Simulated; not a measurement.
# Ge2H (hydrogen-terminated (111) film, 4 layers): band edges against the vacuum level

Wanted: ionisation potential and electron affinity of Ge2H (hydrogen-terminated (111) film, 4 layers) from density functionals and G0W0.

Calculated with an electronic-structure code; density functionals and G0W0, plane waves, PAW, Coulomb interaction cut off across the vacuum.

### 1. The structure

The cell holds 6 atoms: 4 Ge and 2 H. Its edges and angles: a = 4.001 Å, b = 4.001 Å, c = 37.400 Å, α = 90.0°, β = 90.0°, γ = 120.0°. It derives from Ge. Vacuum lies along c.

The structure was relaxed with PBEsol (ions only). The runs that relaxed it are not among those shown. The Coulomb interaction is cut off across the vacuum.

### 2. PBEsol, 6×6×1 mesh

The cheap functional maps the bands first; the places of the edges decide which points the dearer methods must see.

This step: DFT, PBEsol, plane waves, PAW; PAW set soft_1.

File input.yaml:

```yaml
crystal:
  lattice:
    - [4.000810168, 0.0, 0.0]
    - [-2.000405084, 3.4648032412, 0.0]
    - [0.0, 0.0, 37.4]
  atoms:
    - { symbol: Ge, position: [0.3333333333, 0.6666666667, 0.4465588869] }
    - { symbol: Ge, position: [0.0, 0.0, 0.4674390571] }
    - { symbol: Ge, position: [0.0, 0.0, 0.5325609429] }
    - { symbol: Ge, position: [0.6666666667, 0.3333333333, 0.5534411131] }
    - { symbol: H, position: [0.3333333333, 0.6666666667, 0.405070777] }
    - { symbol: H, position: [0.6666666667, 0.3333333333, 0.594929223] }
  periodic: [true, true, false]
kpoints:
  mp_grid: { grid: [6, 6, 1] }
  band_path:
    path:
      - [0, 0, 0]
      - [0.5, 0, 0]
      - [0.3333333333333, 0.3333333333333, 0]
      - [0, 0, 0]
    npoints: 10
hamiltonian:
  xc: pbesol
  pseudopotentials: { kind: paw, paw: { folder: soft_1 }, xc_functional: pbe }
scf:
  occupations: { method: fermi_dirac, width: 0.02 }
  n_extra_bands: 6
output:
  eigenvalues: true
  forces: true
  stress: true
  write_density: true
  write_potential: true
  elf: true
  volumetric_format: npy
```

Command:

```sh
> dft run input.yaml --threads 3 --pin off --max-ram 92160MiB --backend cuda --events-out ev --progress --plain --runs-dir out --devices 1 --max-vram 13GiB
```

Numbers of over 12 decimals in the logs are rounded to 6 here.

Output:

```text
scf.n_extra_bands = 6 over 29 filled bands (N_el = 58.0): the run solves 35 bands
GPUs: using 1 of 1 available (devices: 1).
Engine: dft, x86_64-unknown-linux-gnu
Pseudopotentials: kind: paw
Pseudopotential: Ge, paw, valence charge 14, recommended cutoff 420 eV (normal), soft_1/Ge.paw
Pseudopotential: H, paw, valence charge 1, recommended cutoff 420 eV (normal), soft_1/H.paw
Functional definition: PBEsol
  exchange = pbesol_x
  correlation = pbesol_c
device memory: the entry about to start is reckoned to put 6.0 GiB on a device that reports 42.2 GiB free (of which the cap on the GPU budget leaves the run 13.0 GiB)
GPU FFT provider: cuFFT
GPU libraries: cuBLAS 13.8.2, cuFFT 12.4.0, cuSOLVER 12.3.4
Crystal: 6 atoms, lattice volume = 518.440 Å³
Basis set: ecut = 420 eV, 10229 PW (Γ), exchange–correlation on 54×54×500 points (8 copies of the dense FFT grid, shifted against one another)
Bands: 35, of which v1, the nominal top of the filled ones, is band 29 counted from 1 (28 counted from 0)
Symmetry: 12 space group operations
Space group: P-3m1 (ITA 164), of the structure as read, at distance tolerance 8.0e-5 Å
k-points: 7 of 36
Non-local potential: Ge, projectors of the file, l = 0: 2, l = 1: 2, l = 2: 3, l = 3: 1
Non-local potential: H, projectors of the file, l = 0: 2, l = 1: 1
PAW form: soft (Blöchl's): semilocal exchange-correlation on the pseudo side does not see the compensation charge
PAW frozen core: Ge, regenerated for the run's functional, and the local potential with it (the file was generated under x = pbe(κ = 0.804, μ = 0.219515), c = pbe(β = 0.066725))
PAW one-centre angular grid: Ge, 590 points (default); XC on 64 Gauss nodes
PAW one-centre angular grid: H, 110 points (default); XC on 64 Gauss nodes
Initial density: superposition of atomic densities (neutral atoms: chi_scale 0, normalization atom)
Initial wavefunctions: pseudopotential atomic-orbital guess
GPU buffer pool allocated for 182250 grid points (all kernels)
GPU transforms: local potential and band sums: pruned to the plane-wave sphere, on 27×27×250
Functional: x = pbesol(κ = 0.804, μ = 0.123457), c = pbesol(β = 0.046)
SCF iter   1: F=—  HF=-17045.284846 eV  |F-HF|=—  |Δ(HF+E_count)|=         —  Δρ=2.21e-2  dr2=2.15e0  ethr=3.10e-3  ⟨swp⟩=11.9  Hψ=1322  notcnv=0
preconditioner: auto → Resta (q_TF=auto, 1.894 Å⁻¹)  ε∞=1.3  [insulator: Δε(μ)=0.803 eV  Ē_g=21.935 eV  σ=0.020 eV  W_gap=1.00  n_scr=64 (ndim 8)  ℏωp=12.4 eV  f_vac=0.754  D(μ)=0.00/eV (n_scr^D=0)  ε∞_Penn≈1.3  vacuum switching on, ρ_ref=3.5e-2 e/Å³]
SCF iter   2: F=—  HF=-17044.795117 eV  |F-HF|=—  |Δ(HF+E_count)|=   4.90e-1  Δρ=9.69e-3  dr2=4.01e-1  ethr=3.10e-3  ⟨swp⟩=3.1  Hψ=384  notcnv=0  defer=11
SCF iter   3: F=—  HF=-17044.711727 eV  |F-HF|=—  |Δ(HF+E_count)|=   8.34e-2  Δρ=1.44e-3  dr2=3.57e-2  ethr=6.91e-4  ⟨swp⟩=4.4  Hψ=402  notcnv=0  defer=11
SCF iter   4: F=—  HF=-17044.704873 eV  |F-HF|=—  |Δ(HF+E_count)|=   6.85e-3  Δρ=7.73e-4  dr2=4.83e-3  ethr=6.16e-5  ⟨swp⟩=4.1  Hψ=405  notcnv=0  defer=11
SCF iter   5: F=—  HF=-17044.704324 eV  |F-HF|=—  |Δ(HF+E_count)|=   5.49e-4  Δρ=2.35e-4  dr2=1.59e-4  ethr=8.33e-6  ⟨swp⟩=3.0  Hψ=372  notcnv=0  defer=11
SCF iter   6: F=—  HF=-17044.704349 eV  |F-HF|=—  |Δ(HF+E_count)|=   2.54e-5  Δρ=4.35e-5  dr2=7.13e-6  ethr=2.74e-7  ⟨swp⟩=2.4  Hψ=434  notcnv=0  defer=11
SCF iter   7: F=—  HF=-17044.704429 eV  |F-HF|=—  |Δ(HF+E_count)|=   7.99e-5  Δρ=9.65e-6  dr2=3.58e-7  ethr=1.23e-8  ⟨swp⟩=3.1  Hψ=490  notcnv=0  defer=11
SCF iter   8: F=-17044.704429 eV  HF=-17044.704429 eV  |F-HF|=1.26e-9  |Δ(HF+E_count)|=   1.32e-7  Δρ=2.99e-6  dr2=4.26e-8  ethr=1.72e-10  ⟨swp⟩=24.7  Hψ=2751  notcnv=0
SCF 1 converged in 8 iterations: F = -17044.704429 eV  dr2 = 4.26e-8
[...]
device memory: the entry about to start is reckoned to put 4.1 GiB on a device that reports 50.2 GiB free (of which the cap on the GPU budget leaves the run 13.0 GiB)
NSCF: frozen V_eff on 31 k-points
WARN: The output density's exchange-correlation potential varies sharply where the density is thin. Do not read a vacuum level from v_tot or v_xc, or from such a field of the output density. On a cell that repeats whose density bears no net charge and no dipole along the vacuum's axis use v_es (v_loc + v_h of the components); under efield.dipole_correction with no amplitude use v_es + v_field, which holds any externa [...]
SCF converged after 8 iterations
Free energy (F): -17044.704429 eV
Harris-Foulkes:  -17044.704429 eV  (|F-HF|=1.26e-9)
Internal energy: -17044.704429 eV  (E = F + TS)
E sigma→0 (E₀):  -17044.704429 eV
Fermi energy:    -4.179676 eV
--- Per-component energies (eV) ---
  E_band       = -1329.047443
  E_kinetic    = 396.965151
  E_local      = -168907.800054  (includes V_loc(G=0)·N_el)
  E_nonlocal   = 881.568723
  E_hartree    = 83877.828160
  E_xc         = -300.381605
  E_vxc        = -281.517103  (∫ρ·V_xc dr)
  E_paw        = -7893.925964  (= ΣΔE_a)
  E_vpaw       = -1173.928029  (= ΣTr[D̂ρ^β])
  E_aug_tail   = -0.001730  (compensation charges beyond the density's cutoff)
  E_ewald      = 74897.371140
  E_core_change = 3.671751  (= ΣΔE_core)
  E_smearing   = -0.000000  (= −TS)
  E_closure    = 0.000000  (closes the sum)
  Σ components = -17044.704429   (vs F -17044.704429, Δ=0.00e0)
--- Forces (eV/Å), atoms counted from 1 ---
  atom   1  Ge     0.00000000    -0.00000000     0.00082660
  atom   2  Ge    -0.00000000     0.00000000     0.00823619
  atom   3  Ge    -0.00000000    -0.00000000    -0.00823619
  atom   4  Ge     0.00000000     0.00000000    -0.00082660
  atom   5  H      0.00000000     0.00000000    -0.00303679
  atom   6  H      0.00000000    -0.00000000     0.00303679
  max |Σ_I F_I| component: 1.82e-17 eV/Å
--- 2D stress c σ (N/m, compression-positive) ---
        0.192255       0.000000       0.000000
        0.000000       0.192255       0.000000
        0.000000       0.000000       0.000000
  P = ½ c Tr σ = 0.1923 N/m
--- Band table (eV; the first three rows and the last of 7) ---
  k-point 0: bands = [... 25 lower, -5.2810, -5.2810, -4.5421, -4.5421, -3.8312, -3.4837, -1.3400 (-1.3400°), -1.0520, ... 2 higher]
  k-point 1: bands = [... 25 lower, -6.6205, -6.1343, -5.8572, -5.0221, -2.4685, -2.4607, -1.2975 (-1.2975°), -0.7205 (-0.7205°), ... 2 higher]
  k-point 2: bands = [... 25 lower, -7.8785, -6.6173, -6.4704, -5.7405, -3.0474, -2.8085, -1.5373, -0.4945 (-0.4944°), ... 2 higher]
  k-point 6: bands = [... 25 lower, -8.6477, -7.6997, -7.6997, -6.7998, -1.4792, -1.4054, -1.4054, 1.0308, ... 2 higher]
  ° read free of the cell's end (the report's vacuum.weakly_bound_levels)
```

It took 18 s on 1 × NVIDIA H100 80GB HBM3 (shared by 6 runs) with 3 threads of AMD EPYC 7R13 (Zen 3), shared host; peak memory 1.1 GiB.

Numbers from this step:

- filled bands: 29
- gap: 0.7109 eV
- valence top at: Γ
- conduction bottom at: Γ
- least direct gap: 0.7109 eV
- cell height: 37.40 Å
- thickness between outer atoms: 7.101 Å
- ionisation potential (top face): 4.542 eV
- electron affinity (top face): 3.831 eV

The gap is direct, at Γ.

Table of planar mean of the electrostatic potential energy by height above the sheet's middle:

height above the sheet's middle (Å), planar mean of the electrostatic potential energy (eV) and a bar from the least value:
```
     -6.5        0.0 ##############################
     -6.0        0.0 ##############################
     -5.5        0.0 ##############################
     -5.0        0.0 ##############################
     -4.5       -0.2 ##############################
     -4.0       -0.8 ############################
     -3.5       -2.2 #########################
     -3.0       -2.5 ########################
     -2.5       -6.8 #############
     -2.0      -10.5 ####
     -1.5      -12.1 
     -1.0       -8.8 ########
     -0.5       -5.0 ##################
      0.0       -2.3 ########################
      0.5       -5.0 ##################
      1.0       -8.8 ########
      1.5      -12.1 
      2.0      -10.5 ####
      2.5       -6.8 #############
      3.0       -2.5 ########################
      3.5       -2.2 #########################
      4.0       -0.8 ############################
      4.5       -0.2 ##############################
      5.0        0.0 ##############################
      5.5        0.0 ##############################
      6.0        0.0 ##############################
      6.5        0.0 ##############################
```

### 3. HSE06, 6×6×1 mesh

HSE06 mixes in a quarter of exact exchange at short range. Exchange couples all pairs of k points, which makes a full band path dear, so levels are read on the mesh and at chosen points.

This step: DFT, HSE06, plane waves, PAW; PAW set soft_1.

File input.yaml:

```yaml
crystal:
  lattice:
    - [4.000810168, 0.0, 0.0]
    - [-2.000405084, 3.4648032412, 0.0]
    - [0.0, 0.0, 37.4]
  atoms:
    - { symbol: Ge, position: [0.3333333333, 0.6666666667, 0.4465588869] }
    - { symbol: Ge, position: [0.0, 0.0, 0.4674390571] }
    - { symbol: Ge, position: [0.0, 0.0, 0.5325609429] }
    - { symbol: Ge, position: [0.6666666667, 0.3333333333, 0.5534411131] }
    - { symbol: H, position: [0.3333333333, 0.6666666667, 0.405070777] }
    - { symbol: H, position: [0.6666666667, 0.3333333333, 0.594929223] }
  periodic: [true, true, false]
kpoints:
  mp_grid: { grid: [6, 6, 1] }
  band_path:
    path: [[0.0, 0.0, 0.0], [0.5, 0.0, 0.0], [0.3333333333, 0.3333333333, 0.0]]
    npoints: 1
hamiltonian:
  xc: hse06
  pseudopotentials: { kind: paw, paw: { folder: soft_1 } }
scf:
  occupations: { method: fixed }
  n_extra_bands: 6
output:
  eigenvalues: true
```

Output:

```text
[...]
GPUs: using 1 of 1 available (devices: 1).
[...]
davidson cushion auto → on  (no smearing: the cushion is to keep the highest requested band from converging to the state above it; pin scf.eigensolver.cushion to override)
[...]
GPU FFT provider: cuFFT
GPU libraries: cuBLAS 13.8.2, cuFFT 12.4.0, cuSOLVER 12.3.4
Crystal: 6 atoms, lattice volume = 518.440 Å³
Basis set: ecut = 420 eV, 10229 PW (Γ)
Bands: 35, of which v1, the nominal top of the filled ones, is band 29 counted from 1 (28 counted from 0)
[... 1 set-up line left out ...]
[...]
k-points: 7 of 36
[...]
GPU buffer pool allocated for 182250 grid points (all kernels)
[...]
iter 1 solved again at ethr=3.73e-3 eV; its pass at ethr=1.00e-1 eV (dr2=2.16e0 eV) is discarded
[...]
NSCF: frozen V_eff on 3 k-points
hybrid SCF converged: 2 outer / 10 inner (+6 warm-up), last move |dexx| = 1.64e-6 eV, tail = 6.70e-8 eV
Stability not checked: this state was not tested for a lower state beside it, because the functional holds exact exchange (a hybrid, or Hartree-Fock), whose exchange loop this test does not read (fock_operator; see scf.lower_state_search)
Free energy (F): -17214.813705 eV
Frozen-core exchange: fock
[...]
Internal energy: -17214.813705 eV  (E = F + TS)
E sigma→0 (E₀):  -17214.813705 eV
Fermi energy:    -4.910842 eV
[...]
--- Band table (eV; the first three rows and the last of 7) ---
  k-point 0: bands = [... 25 lower, -5.7152, -5.7152, -4.9108, -4.9108, -3.4733, -3.0273, -1.0416, -0.6441, ... 2 higher]
  k-point 1: bands = [... 25 lower, -7.0890, -6.7088, -6.3328, -5.4223, -2.1322, -2.0445, -0.8858, -0.4057, ... 2 higher]
  k-point 2: bands = [... 25 lower, -8.6357, -7.1680, -7.0560, -6.2066, -2.7568, -2.4257, -1.1239, -0.1149, ... 2 higher]
  k-point 6: bands = [... 25 lower, -9.4201, -8.4352, -8.4352, -7.3541, -1.0265, -1.0265, -1.0096, 1.4797, ... 2 higher]
  the weakly bound empty levels are not read free of the cell's end (exact_exchange)
```

It took 54 s on 1 × NVIDIA H100 80GB HBM3 (shared by 6 runs) with 3 threads; peak memory 1.7 GiB; 45 s of CPU time.

This step gave:

```yaml
gap: 1.438 eV
valence_top_at: Γ
conduction_bottom_at: Γ
least_direct_gap: 1.438 eV
cell_height: 37.40 Å
thickness_between_outer_atoms: 7.101 Å
ionisation_potential_top_face: 4.911 eV
electron_affinity_top_face: 3.473 eV
exact_exchange_fraction: 0.25
```

The gap stands +0.73 eV against PBEsol.

### 4. G0W0@PBEsol, 338 bands, 6×6×1 mesh

Now the one-shot GW correction: screening in the RPA, then the self-energy of the levels asked for. This step takes PAW set soft_1 files.

This step: G0W0 on PBEsol, plane waves, PAW; PAW set soft_1.

input.yaml, as its differences from that of step 3:

```diff
@@ -15,12 +15,12 @@
   mp_grid: { grid: [6, 6, 1] }
-  band_path:
-    path: [[0.0, 0.0, 0.0], [0.5, 0.0, 0.0], [0.3333333333, 0.3333333333, 0.0]]
-    npoints: 1
 hamiltonian:
-  xc: hse06
-  pseudopotentials: { kind: paw, paw: { folder: soft_1 } }
+  xc: pbesol
+  pseudopotentials: { kind: paw, paw: { folder: soft_1 }, xc_functional: pbe }
 scf:
   occupations: { method: fixed }
-  n_extra_bands: 6
-output:
-  eigenvalues: true
+gw:
+  n_empty_bands: 309
+  ecut_chi: 41
+  qp_bands: [v2, c2]
+  qp_kpoints: band_edges
+  screening: { model: contour_deformation }
```

Output:

```text
GPUs: using 1 of 1 available (devices: 1).
[...]
GPU FFT provider: cuFFT
GPU libraries: cuBLAS 13.8.2, cuFFT 12.4.0, cuSOLVER 12.3.4
Crystal: 6 atoms, lattice volume = 518.440 Å³
Basis set: ecut = 420 eV, 10229 PW (Γ)
Bands: 35, of which v1, the nominal top of the filled ones, is band 29 counted from 1 (28 counted from 0)
[... 1 set-up line left out ...]
[...]
k-points: 7 of 36
[...]
1    31     -2.4607    -9.2839    -3.4167   -13.4135  0.7193    -1.6968    -1.7478  root
[...]
3    28     -6.7357   -15.1359     2.0692   -12.7983  0.6996    -7.0087    -7.0041  root
     3    29     -6.0255   -15.1410     1.6518   -13.3769  0.7057    -6.1385    -6.1378  root
     3    30     -3.1638    -7.6665    -3.3557   -11.4611  0.7234    -2.7115    -2.7249  root
     3    31     -2.9949    -8.8446    -3.3029   -12.7727  0.7224    -2.3355    -2.3697  root
[key lines of the parts left out:]
SCF converged after 8 iterations
Free energy (F): -17044.704455 eV
Fermi energy:    -4.542104 eV
```

Run time: 25 s. Hardware: 1 × NVIDIA H100 80GB HBM3 (shared by 6 runs) with 3 threads; peak memory 1.7 GiB.

Numbers from this step:

```
bands summed                                 : 338
plane waves in the screening matrix          : 303
G0W0 gap on the mesh                         : 1.404 eV
k of the valence top                         : 0, 0, 0
k of the conduction bottom                   : 0, 0, 0
starting gap on the mesh                     : 0.7109 eV
least direct G0W0 gap on the computed points : 1.404 eV
```

The gap on the mesh goes from 0.71 eV to 1.40 eV, a correction of +0.69 eV. Between the two edge states, bare exchange in place of the xc potential would open the gap by 4.85 eV, and correlation takes back 4.15 eV.

### 5. G0W0@PBEsol, 793 bands, 6×6×1 mesh

Bands and screening cutoff are moved together, since each hides the error of the other.

input.yaml, as its differences from that of step 4:

```diff
@@ -20,5 +20,6 @@
   occupations: { method: fixed }
+  convergence: { dr2_threshold: 1.0e-10 }
 gw:
-  n_empty_bands: 309
-  ecut_chi: 41
+  n_empty_bands: 764
+  ecut_chi: 75.0
   qp_bands: [v2, c2]
```

Output:

```text
GPUs: using 1 of 1 available (devices: 1).
[...]
GPU FFT provider: cuFFT
GPU libraries: cuBLAS 13.8.2, cuFFT 12.4.0, cuSOLVER 12.3.4
Crystal: 6 atoms, lattice volume = 518.440 Å³
Basis set: ecut = 420 eV, 10229 PW (Γ)
Bands: 35, of which v1, the nominal top of the filled ones, is band 29 counted from 1 (28 counted from 0)
[... 1 set-up line left out ...]
[...]
k-points: 7 of 36
[...]
2    28     -6.4705   -15.2572     1.7619   -12.9680  0.6983    -7.0192    -6.9978  root
[...]
3    28     -6.7357   -15.1359     1.8168   -12.7983  0.6959    -7.2775    -7.2565  root
     3    29     -6.0255   -15.1410     1.3611   -13.3769  0.7029    -6.4398    -6.4285  root
     3    30     -3.1638    -7.6666    -3.5146   -11.4611  0.7225    -2.8792    -2.8838  root
     3    31     -2.9949    -8.8446    -3.5078   -12.7727  0.7205    -2.5622    -2.5747  root
[key lines of the parts left out:]
SCF converged after 10 iterations
Free energy (F): -17044.704455 eV
Fermi energy:    -4.542166 eV
```

Wall time 61 s (1 × NVIDIA H100 80GB HBM3 (shared by 6 runs) with 3 threads); peak memory 3 GiB; 85 s of CPU time.

This step gave:

| Property | Result |
| --- | --- |
| bands summed | 793 |
| plane waves in the screening matrix | 755 |
| G0W0 gap on the mesh | 1.515 eV |
| k of the valence top | 0, 0, 0 |
| k of the conduction bottom | 0, 0, 0 |
| starting gap on the mesh | 0.7109 eV |
| least direct G0W0 gap on the computed points | 1.515 eV |

Against the run with 6×6×1 mesh, 309 empty bands, screening to 41 eV, PAW set soft_1 files, the gap moves by +0.11 eV.

### 6. Edges on one scale

Energies in eV below the vacuum level of the top face. Times are wall times on 1 × NVIDIA H100 80GB HBM3 (shared by 6 runs) with 3 threads of AMD EPYC 7R13 (Zen 3), shared host, good to a factor of about two.

| level | mesh | ionisation potential | electron affinity | difference | time |
| --- | --- | --- | --- | --- | --- |
| PBEsol | 6×6×1 | 4.54 | 3.83 | 0.71 | 18 s |
| HSE06 | 6×6×1 | 4.91 | 3.47 | 1.44 | 54 s |
| G0W0@PBEsol, 338 bands | 6×6×1 | 4.54 | 3.14 | 1.40 | 25 s |
| G0W0@PBEsol, 793 bands | 6×6×1 | 4.87 | 3.36 | 1.52 | 61 s |

### 7. Results

| Item | Value |
| --- | --- |
| PBEsol | IP 4.54 eV, EA 3.83 eV |
| HSE06 | IP 4.91 eV, EA 3.47 eV |
| G0W0@PBEsol, 793 bands (short of the band limit) | IP 4.87 eV, EA 3.36 eV |
| estimated G0W0 limit | IP 5.12 eV, EA 3.52 eV |
| known limits | not at the basis limit; coarse mesh for a sheet; no spin-orbit coupling |

From 338 to 793 bands the ionisation potential grows by +0.33 eV while the gap changes by +0.11 eV. A line in one over the bands estimates limits of 5.12 eV and 3.52 eV. Against PBEsol, G0W0 at that limit moves the valence edge by −0.58 eV and the conduction edge by +0.31 eV. Absolute G0W0 levels, the valence edge above all, usually converge more slowly with bands than the gap, and all values hold for this one mesh. In a film the band edges may be surface states, so its gap need not approach the bulk's. At these cutoffs the gaps of films stand short of the band limit, often by tenths of an eV, while the trend with thickness is less touched. The mesh in the plane is coarse for a sheet; gap and any exciton binding can still move on denser ones. The many-body steps are scalar-relativistic: spin-orbit coupling is not in them.

[Paths, hosts, dates, memory and timing lines, banners, echoed tables and standing remarks are left out of the program output.]

[Logs are printed without paths, hosts, clocks, repeated set-up lines and the standing remarks that a program may print on its own settings, such as how far it seeks lower states.]

[Runs of the session that timed out or met a known fault of the program may be left out.]

[Cells called generated may have been cut or substituted from an entry of the Crystallography Open Database or the Materials Project.]

[Hosts, paths, dates, database ids (printed as entryN), source tags and the programs' standing remarks are cut or masked in the printed files.]
